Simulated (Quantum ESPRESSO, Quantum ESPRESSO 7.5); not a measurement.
**antimonene, 1 layer, stepped through the share of short-range exact exchange**

Aim: how the results for antimonene, 1 layer change with the share of short-range exact exchange.

Main program and level: Quantum ESPRESSO 7.5; plane-wave DFT, PBE, SG15 norm-conserving pseudopotentials (geometry by pw.x at PBE, GBRV ultrasoft).

### 1. Starting point

The cell holds 2 atoms: 2 Sb. Cell: a = 4.120 Å, b = 4.120 Å, c = 16.650 Å, α = 90.0°, β = 90.0°, γ = 120.0°. It derives from Sb. Vacuum lies along c.

Set-up: Cell and atoms are relaxed under PBE (GBRV files) and held. Screened hybrids with norm-conserving files, screening 0.106 per bohr, fixed occupations, a 9×9×1 mesh with exchange on 3×3×1 q points. Levels count from the potential in the middle of the vacuum.

Members 0.15, 0.2 and 0.25 took the same steps and show in the table alone.

### 2. Variable-cell relaxation of the reference

What the set-up leaves free in this member is relaxed.

File ref.relax.in:

```
&control
  prefix = 'ref.relax'
  outdir = './out'
  pseudo_dir = './pseudo'
  nstep = 80
  forc_conv_thr = 0.0004
  calculation = 'vc-relax'
  etot_conv_thr = 1e-06
/
&system
  ibrav = 0
  nat = 2
  ntyp = 1
  ecutwfc = 50
  ecutrho = 250
  occupations = 'smearing'
  smearing = 'fd'
  degauss = 0.004
/
&electrons
  conv_thr = 1e-09
  mixing_beta = 0.4
  electron_maxstep = 120
  mixing_mode = 'plain'
/
&ions
/
&cell
  cell_dofree = '2Dxy'
  press_conv_thr = 0.3
/
ATOMIC_SPECIES
  Sb  121.7600  sb_pbe_v1.4.uspp.F.UPF
CELL_PARAMETERS angstrom
  4.12000000000000 0.00000000000000 0.00000000000000
  -2.06000000000000 3.56802466359189 0.00000000000000
  0.00000000000000 0.00000000000000 16.65000000000000
ATOMIC_POSITIONS crystal
  Sb  0.666666666700 0.333333333300 0.450450450450
  Sb  0.333333333300 0.666666666700 0.549549549550
K_POINTS automatic
  12 12 1 0 0 0
```

Run with:

```sh
$ OMP_NUM_THREADS=1 mpirun -n 4 pw.x -nk 4 -in ref.relax.in > ref.relax.out
```

What it wrote:

```text
Program PWSCF v.7.5 starts
[citation notice left out]

     Parallel version (MPI & OpenMP), running on       4 processor cores
     Number of MPI processes:                 4
     Threads/MPI process:                     1

     MPI processes distributed on     1 nodes
[...]
Current dimensions of program PWSCF are:
     Max number of different atomic species (ntypx) = 10
     Max number of k-points (npk) =  40000
     Max angular momentum in pseudopotentials (lmaxx) =  4
     Message from routine setup:
     using ibrav=0 with symmetry is DISCOURAGED, use correct ibrav instead

     K-points division:     npool     =       4
     Subspace diagonalization in iterative solution of the eigenvalue problem:
     a serial algorithm will be used

     G-vector sticks info
     --------------------
     sticks:   dense  smooth     PW     G-vecs:    dense   smooth      PW
     Sum        1039     847    241               110313    79035   12317

     Using Slab Decomposition

     bravais-lattice index     =            0
     lattice parameter (alat)  =       7.7857  a.u.
     unit-cell volume          =    1651.7180 (a.u.)^3
     number of atoms/cell      =            2
     number of atomic types    =            1
     number of electrons       =        30.00
     number of Kohn-Sham states=           19
     kinetic-energy cutoff     =      50.0000  Ry
     charge density cutoff     =     250.0000  Ry
     scf convergence threshold =      1.0E-09
     mixing beta               =       0.4000
     number of iterations used =            8  plain     mixing
     energy convergence thresh.=      1.0E-06
     force convergence thresh. =      4.0E-04
     press convergence thresh. =      3.0E-01
     Exchange-correlation=  SLA  PW   PBX  PBC
                           (   1   4   3   4   0   0   0)
     nstep                     =           80

     celldm(1)=   7.785672  celldm(2)=   0.000000  celldm(3)=   0.000000
     celldm(4)=   0.000000  celldm(5)=   0.000000  celldm(6)=   0.000000

     crystal axes: (cart. coord. in units of alat)
               a(1) = (   1.000000   0.000000   0.000000 )
               a(2) = (  -0.500000   0.866025   0.000000 )
               a(3) = (   0.000000   0.000000   4.041262 )

     reciprocal axes: (cart. coord. in units 2 pi/alat)
               b(1) = (  1.000000  0.577350 -0.000000 )
               b(2) = (  0.000000  1.154701  0.000000 )
               b(3) = (  0.000000 -0.000000  0.247447 )

     PseudoPot. # 1 for Sb read from file:
     ./pseudo/sb_pbe_v1.4.uspp.F.UPF
     Pseudo is Ultrasoft + core correction, Zval = 15.0
     Generated by new atomic code, or converted to UPF format
     Using radial grid of  891 points,  6 beta functions with:
                l(1) =   0
                l(2) =   0
                l(3) =   1
                l(4) =   1
                l(5) =   2
                l(6) =   2
     Q(r) pseudized with  8 coefficients,  rinner =    1.350   1.350   1.350
                                                       1.350   1.350

     atomic species   valence    mass     pseudopotential
     Sb               15.00   121.76000     Sb( 1.00)

     12 Sym. Ops., with inversion, found

   Cartesian axes

     site n.     atom                  positions (alat units)
         1        Sb     tau(   1) = (   0.5000000   0.2886751   1.8203883  )
         2        Sb     tau(   2) = (  -0.0000000   0.5773503   2.2208738  )

     number of k points=    19  Fermi-Dirac smearing, width (Ry)=  0.0040
                       cart. coord. in units 2pi/alat
        k(    1) = (   0.0000000   0.0000000   0.0000000), wk =   0.0138889
        k(    2) = (   0.0000000   0.0962250   0.0000000), wk =   0.0833333
        k(    3) = (   0.0000000   0.1924501   0.0000000), wk =   0.0833333
        k(    4) = (   0.0000000   0.2886751   0.0000000), wk =   0.0833333
        k(    5) = (   0.0000000   0.3849002   0.0000000), wk =   0.0833333
        k(    6) = (   0.0000000   0.4811252   0.0000000), wk =   0.0833333
        k(    7) = (   0.0000000  -0.5773503   0.0000000), wk =   0.0416667
        k(    8) = (   0.0833333   0.1443376   0.0000000), wk =   0.0833333
        k(    9) = (   0.0833333   0.2405626   0.0000000), wk =   0.1666667
        k(   10) = (   0.0833333   0.3367877   0.0000000), wk =   0.1666667
[...]
k(   19) = (   0.3333333   0.5773503   0.0000000), wk =   0.0277778

     Dense  grid:   110313 G-vectors     FFT dimensions: (  40,  40, 160)

     Smooth grid:    79035 G-vectors     FFT dimensions: (  36,  36, 144)

     Estimated max dynamical RAM per process >     173.53 MB

     Estimated total dynamical RAM >     613.33 MB

     Check: negative core charge=   -0.000003

     Initial potential from superposition of free atoms

     starting charge      28.0000, renormalised to      30.0000

     negative rho (up, down):  2.320E-04 0.000E+00
     Starting wfcs are   18 randomized atomic wfcs +    1 random wfcs

     total cpu time spent up to now is        1.2 secs

     per-process dynamical memory:    76.8 Mb

     Self-consistent Calculation

     iteration #  1     ecut=    50.00 Ry     beta= 0.40
     Davidson diagonalization with overlap
     ethr =  1.00E-02,  avg # of iterations =  7.7

     negative rho (up, down):  1.787E-06 0.000E+00

     total cpu time spent up to now is        3.5 secs

     total energy              =    -369.59185387 Ry
     estimated scf accuracy    <       2.26319045 Ry

     iteration #  2     ecut=    50.00 Ry     beta= 0.40
[...]
negative rho (up, down):  6.349E-07 0.000E+00

[...]
total energy              =    -369.87107368 Ry
     estimated scf accuracy    <       0.12190183 Ry

     iteration #  3     ecut=    50.00 Ry     beta= 0.40
[...]
negative rho (up, down):  1.201E-05 0.000E+00

[...]
total energy              =    -369.89231309 Ry
     estimated scf accuracy    <       0.00704038 Ry

     iteration #  4     ecut=    50.00 Ry     beta= 0.40
[...]
negative rho (up, down):  6.091E-05 0.000E+00

[...]
total energy              =    -369.89257144 Ry
     estimated scf accuracy    <       0.00113981 Ry

     iteration #  5     ecut=    50.00 Ry     beta= 0.40
[...]
negative rho (up, down):  4.692E-05 0.000E+00

[...]
total energy              =    -369.89263231 Ry
     estimated scf accuracy    <       0.00002009 Ry

[...]
Davidson diagonalization with overlap
     ethr =  1.00E-06,  avg # of iterations =  3.9

     Threshold (ethr) on eigenvalues was too large:
     Diagonalizing with lowered threshold

     Davidson diagonalization with overlap
     ethr =  3.59E-09,  avg # of iterations =  4.0

     negative rho (up, down):  5.051E-05 0.000E+00

     total cpu time spent up to now is       35.7 secs

     total energy              =    -369.89269269 Ry
     estimated scf accuracy    <       0.00000114 Ry

[...]
iteration #  5     ecut=    50.00 Ry     beta= 0.40
[...]
negative rho (up, down):  5.063E-05 0.000E+00

[...]
End of self-consistent calculation

[...]
the Fermi energy is    -0.6698 ev

!    total energy              =    -369.89269274 Ry
     estimated scf accuracy    <          4.8E-11 Ry
     smearing contrib. (-TS)   =      -0.00000004 Ry
     internal energy E=F+TS    =    -369.89269270 Ry

     The total energy is F=E-TS. E is the sum of the following terms:
     one-electron contribution =    -898.55583510 Ry
     hartree contribution      =     454.26001037 Ry
     xc contribution           =     -88.01289031 Ry
     ewald contribution        =     162.41602234 Ry

     convergence has been achieved in   5 iterations

     negative rho (up, down):  5.063E-05 0.000E+00

     Forces acting on atoms (cartesian axes, Ry/au):

     atom    1 type  1   force =     0.00000000    0.00000000    0.00093019
     atom    2 type  1   force =    -0.00000000   -0.00000000   -0.00093019

     Total force =     0.001315     Total SCF correction =     0.000001

     Computing stress (Cartesian axis) and pressure

     negative rho (up, down):  5.063E-05 0.000E+00
          total   stress  (Ry/bohr**3)                   (kbar)     P=       -0.39
  -0.00000181  -0.00000000   0.00000000           -0.27       -0.00        0.00
  -0.00000000  -0.00000181   0.00000000           -0.00       -0.27        0.00
   0.00000000   0.00000000  -0.00000429            0.00        0.00       -0.63

     Energy error            =      1.9E-05 Ry
     Gradient error          =      9.3E-04 Ry/Bohr
     Cell gradient error     =      2.7E-01 kbar

     number of scf cycles    =   3
     number of bfgs steps    =   2

     enthalpy           old  =    -369.8926735834 Ry
     enthalpy           new  =    -369.8926927438 Ry

     CASE: enthalpy          _new < enthalpy          _old

     new trust radius        =       0.0026223135 bohr
     new conv_thr            =            2.3E-11 Ry

     new unit-cell volume =   1650.36244 a.u.^3 (   244.55848 Ang^3 )
     density =      1.65349 g/cm^3

CELL_PARAMETERS (angstrom)
   4.118309014  -0.000000000   0.000000000
  -2.059154507   3.566560226   0.000000000
   0.000000000   0.000000000  16.650000000

ATOMIC_POSITIONS (crystal)
Sb               0.6666666667        0.3333333333        0.4508249403
Sb               0.3333333333        0.6666666667        0.5491750597

[...]
NEW-OLD atomic charge density approx. for the potential
     New effective cutoffs (rho, wfc):  250.18   50.04

     Check: negative core charge=   -0.000003

     negative rho (up, down):  5.080E-05 0.000E+00

     total cpu time spent up to now is       43.7 secs

     per-process dynamical memory:    82.7 Mb

[...]
!    total energy              =    -369.89269546 Ry
[...]
Total force =     0.000107     Total SCF correction =     0.000002
[...]
number of bfgs steps    =   3
[...]
new trust radius        =       0.0001514739 bohr
[...]
!    total energy              =    -369.89269552 Ry
[...]
Total force =     0.000077     Total SCF correction =     0.000006
[...]
Self-consistent Calculation

     iteration #  1     ecut=    50.00 Ry     beta= 0.40
     Davidson diagonalization with overlap
     c_bands:  1 eigenvalues not converged
     c_bands:  2 eigenvalues not converged
     c_bands:  1 eigenvalues not converged
     c_bands:  1 eigenvalues not converged
     ethr =  1.00E-06,  avg # of iterations = 19.5

     negative rho (up, down):  1.662E-06 0.000E+00

     total cpu time spent up to now is       69.8 secs

     total energy              =    -369.55536375 Ry
     estimated scf accuracy    <       2.32898888 Ry

[...]
iteration # 12     ecut=    50.00 Ry     beta= 0.40
[...]
negative rho (up, down):  4.869E-05 0.000E+00

[...]
End of self-consistent calculation

          k = 0.0000 0.0000 0.0000 (  9893 PWs)   bands (ev):

   -29.8658 -29.8658 -29.7951 -29.7951 -29.7507 -29.6892 -29.6892 -29.6529
   -29.6092 -29.6092 -12.5513  -7.5991  -1.8835  -1.2881  -1.2881   0.2949
     1.5053   2.8817   2.9820

          k = 0.0000 0.0963 0.0000 (  9877 PWs)   bands (ev):

   -29.8654 -29.8623 -29.7946 -29.7929 -29.7498 -29.6907 -29.6893 -29.6538
   -29.6132 -29.6094 -12.4775  -7.5967  -2.0071  -1.8523  -1.4569   0.7894
     1.4123   1.6682   2.9671

          k = 0.0000 0.1925 0.0000 (  9865 PWs)   bands (ev):

   -29.8641 -29.8522 -29.7933 -29.7865 -29.7468 -29.6952 -29.6898 -29.6567
   -29.6247 -29.6100 -12.2585  -7.6233  -3.0676  -1.8322  -1.7927   0.4978
     1.9847   1.9948   3.1997

          k = 0.0000 0.2888 0.0000 (  9831 PWs)   bands (ev):

   -29.8623 -29.8368 -29.7911 -29.7768 -29.7417 -29.7025 -29.6913 -29.6621
   -29.6410 -29.6109 -11.9033  -7.7828  -3.8899  -2.2308  -1.8304   0.0803
     2.1744   2.2094   3.5465

          k = 0.0000 0.3851 0.0000 (  9855 PWs)   bands (ev):

   -29.8605 -29.8196 -29.7865 -29.7646 -29.7350 -29.7123 -29.6948 -29.6745
   -29.6542 -29.6118 -11.4350  -8.1832  -4.2813  -2.5558  -2.1193   0.0087
     1.7978   2.2819   4.0144

          k = 0.0000 0.4813 0.0000 (  9848 PWs)   bands (ev):

   -29.8591 -29.8082 -29.7749 -29.7510 -29.7301 -29.7240 -29.7004 -29.6920
   -29.6594 -29.6124 -10.9237  -8.7388  -4.2965  -2.7633  -2.5351   0.2063
     1.3755   2.2761   3.9454

[...]
the Fermi energy is    -0.6734 ev

!    total energy              =    -369.89268737 Ry
     estimated scf accuracy    <          1.9E-12 Ry
     smearing contrib. (-TS)   =      -0.00000004 Ry
     internal energy E=F+TS    =    -369.89268732 Ry

     The total energy is F=E-TS. E is the sum of the following terms:
     one-electron contribution =    -899.06898140 Ry
     hartree contribution      =     454.51509198 Ry
     xc contribution           =     -88.01432303 Ry
     ewald contribution        =     162.67552512 Ry

     convergence has been achieved in  12 iterations

     negative rho (up, down):  4.869E-05 0.000E+00

     Forces acting on atoms (cartesian axes, Ry/au):

     atom    1 type  1   force =    -0.00000000   -0.00000000   -0.00003965
     atom    2 type  1   force =     0.00000000    0.00000000    0.00003965

     Total force =     0.000056     Total SCF correction =     0.000014
     SCF correction compared to forces is large: reduce conv_thr to get better values

     Computing stress (Cartesian axis) and pressure

     negative rho (up, down):  4.869E-05 0.000E+00
          total   stress  (Ry/bohr**3)                   (kbar)     P=       -0.20
  -0.00000080  -0.00000000   0.00000000           -0.12       -0.00        0.00
  -0.00000000  -0.00000080   0.00000000           -0.00       -0.12        0.00
   0.00000000   0.00000000  -0.00000244            0.00        0.00       -0.36

[...]
=------------------------------------------------------------------------------=
   JOB DONE.
=------------------------------------------------------------------------------=
```

The job ended after 91 s (4 MPI ranks of Arm Neoverse V1, shared host; peak memory 0.64 GiB; 6.1 min of CPU time).

Relaxation path:

```tsv
step	energy less that of the first step (eV)	largest force (eV/Å)	volume (Å³)
1	0.0000	0.1122	244.76
2	-0.0005	0.0691	244.69
3	-0.0007	0.0239	244.61
4	-0.0007	0.0019	244.56
5	-0.0007	0.0014	244.55
6	-0.0006	0.0010	244.55
```

```tsv
cell as run	before	after	change
a (Å)	4.120	4.118	-0.0 %
b (Å)	4.120	4.118	-0.0 %
```

Final coordinates:

```cif
data_structure
_symmetry_space_group_name_H-M 'P 1'
_symmetry_Int_Tables_number 1
_cell_length_a 4.1182
_cell_length_b 4.1182
_cell_length_c 16.6500
_cell_angle_alpha 90.000
_cell_angle_beta 90.000
_cell_angle_gamma 120.000
_cell_volume 244.55
loop_
_atom_site_label
_atom_site_type_symbol
_atom_site_fract_x
_atom_site_fract_y
_atom_site_fract_z
_atom_site_occupancy
Sb1 Sb 0.66667 0.33333 0.45082 1
Sb2 Sb 0.33333 0.66667 0.54918 1
```

 The last row is no step: it is a fresh SCF in the final cell with a new plane-wave basis, +0 meV from the row before.

Read from the output:

```
free energy  : -5032.6464 eV
Fermi energy : -0.6734 eV
```

(Part 1 of 2 ends here.)

[Logs are printed without paths, hosts, clocks, repeated set-up lines and the standing remarks that a program may print on its own settings, such as how far it seeks lower states.]

[Hosts, paths, dates, database ids (printed as entryN), source tags and the programs' standing remarks are cut or masked in the printed files.]

[Maps of the electrostatic potential energy from the unnamed code leave out the sawtooth potential of an applied field or a dipole correction, so their vacuum need not be flat; planar profiles and work functions include it.]
